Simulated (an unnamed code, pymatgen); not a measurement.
**CsV4: how the pattern answers vacancies on the V site 3**

Space group I4/mmm (no. 139), a = 3.5934 Å, c = 17.0578 Å.

```
site  atom    x    y       z
  2a    Cs    0    0       0
  4d     V  1/2    0     1/4
  4e     V  1/2  1/2  0.1521
```

A made-up structure: cell and coordinates come from a PBEsol relaxation of a made-up starting structure.

The pattern is calculated, not measured: kinematic powder X-ray diffraction, neutral independent atoms without anomalous dispersion, Lorentz-polarisation factor of an unpolarised beam without monochromator (pymatgen; isotropic B of 1.34 Å² (Cs) and 1.24 Å² (V)).

Radiation: Cu Kα (mean) X-rays, λ = 1.54184 Å; lines of intensity 0.1 or more. Sites are counted in the order of the table. The series: vacancies on the V site 3. At x = 0.15 the mixed sites hold 0.85 V (multiplicity 4), and the other members scale with x.

The cell is held, so positions stay and only intensities move (strongest line of each pattern = 100). The table stops at 87.4°.

```
2θ (°)     hkl  x = 0   0.02    0.1   0.15
 10.37     002    1.0    0.9    0.6    0.4
 20.83     004   27.5   28.6   33.3   36.7
 25.33     101   14.2   14.9   18.2   20.6
 29.40     103  100.0  100.0  100.0  100.0
 31.47     006    5.2    5.2    4.9    4.7
 35.32     110    9.5    9.4    8.9    8.5
 36.31     105   15.8   16.1   17.5   18.4
 36.91     112   38.6   39.5   43.6   46.4
 41.36     114    1.6    1.5    1.2    1.1
 42.39     008   10.1   10.3   10.9   11.3
 44.95     107    0.8    0.9    1.3    1.7
 48.02     116   42.0   42.2   43.4   44.2
 50.82     200   18.9   18.9   19.4   19.6
 53.74  0 0 10    0.3    0.3    0.2    0.2
 54.76     109   10.6   10.6   10.8   10.9
 55.50     204    6.0    6.3    7.3    8.0
 56.33     118    0.7    0.7    0.7    0.7
 57.61     211    2.6    2.7    3.2    3.6
 59.80     213   20.0   20.0   20.1   20.1
 61.01     206    2.5    2.5    2.4    2.3
 64.05     215    4.9    5.0    5.4    5.7
 65.57  1 0 11    4.5    4.5    4.6    4.7
 65.69  0 0 12    2.6    2.6    2.8    2.8
 65.96  1 1 10    2.5    2.6    3.1    3.5
 68.26     208    7.5    7.7    8.1    8.4
 70.15     217    0.5    0.5    0.7    0.9
 74.72     220    4.6    4.6    4.7    4.8
 76.84  1 1 12    0.5    0.5    0.5    0.5
 77.10  2 0 10    0.2    0.2    0.2    0.1
 77.43  1 0 13    0.1    0.1    0.2    0.3
 77.94     219    6.0    6.0    6.1    6.2
 78.50  0 0 14    0.2    0.2    0.2    0.2
 78.57     224    1.8    1.9    2.1    2.3
 80.36     301    0.4    0.5    0.6    0.6
 82.25     303    3.2    3.2    3.2    3.2
 83.31     226    0.9    0.9    0.8    0.8
 85.44     310    1.0    1.0    1.0    0.9
 86.02     305    0.9    0.9    1.0    1.1
 86.38     312    4.2    4.3    4.8    5.1
 87.39  2 1 11    3.4    3.4    3.5    3.6
```

Among lines that reach an intensity of 2 and stay in both lists, at x = 0.15 101 rises most in proportion (14.2 to 20.6) and 110 falls most (9.5 to 8.5). Each list is scaled to its own strongest line, so a change of that line moves all others; ratios of lines are what counts.

The same ends with neutrons of λ = 1.594 Å (isotropic B of 0.81 Å² (Cs) and 0.97 Å² (V)), 2θ from 10° to 75°, the lines of either list (24 at most); a dash means under 0.1:

```
2θ (°)     hkl  x = 0   0.15
 10.72     002  100.0  100.0
 21.54     004   16.6   16.2
 26.20     101   56.0   55.4
 30.42     103   26.7   28.3
 32.56     006    8.1    8.5
 36.56     110   12.4   13.1
 37.58     105   24.0   24.3
 38.21     112   18.8   18.7
 42.83     114   28.6   28.2
 43.90     008    3.0    3.1
 46.55     107   19.9   19.5
 49.76     116    7.6    8.0
 52.67     200    3.2    3.5
 53.91     202   16.7   16.7
 55.71  0 0 10    4.5    4.5
 56.77     109    8.8    9.2
 57.55     204    9.9    9.7
 58.41     118   12.6   12.9
 59.75     211   22.9   22.7
 62.05     213   13.8   14.6
 63.30     206    9.2    9.7
 66.49     215   16.6   16.7
 68.08  1 0 11    6.8    7.1
 68.21  0 0 12    1.2    1.3
```

Measured cost of this study's runs, whether or not they are used above (CsV4), all on 4 threads of Arm Neoverse V1, shared host:

| program | run | level | atoms | k-mesh | cutoff | runs | wall time |
| --- | --- | --- | --- | --- | --- | --- | --- |
| pymatgen | X-ray powder pattern | – | – | – | – | 4 | 1.3 s each |
| pymatgen | neutron powder pattern | – | – | – | – | 2 | 1.3 s each |
| unnamed code | cell relaxation | PBEsol, spin-polarised | 5 | 8×8×8 | 420 eV | 1 | 4.4 min |

[Logs are printed without paths, hosts, clocks, repeated set-up lines and the standing remarks that a program may print on its own settings, such as how far it seeks lower states.]

[A formula made up here can match a known compound.]
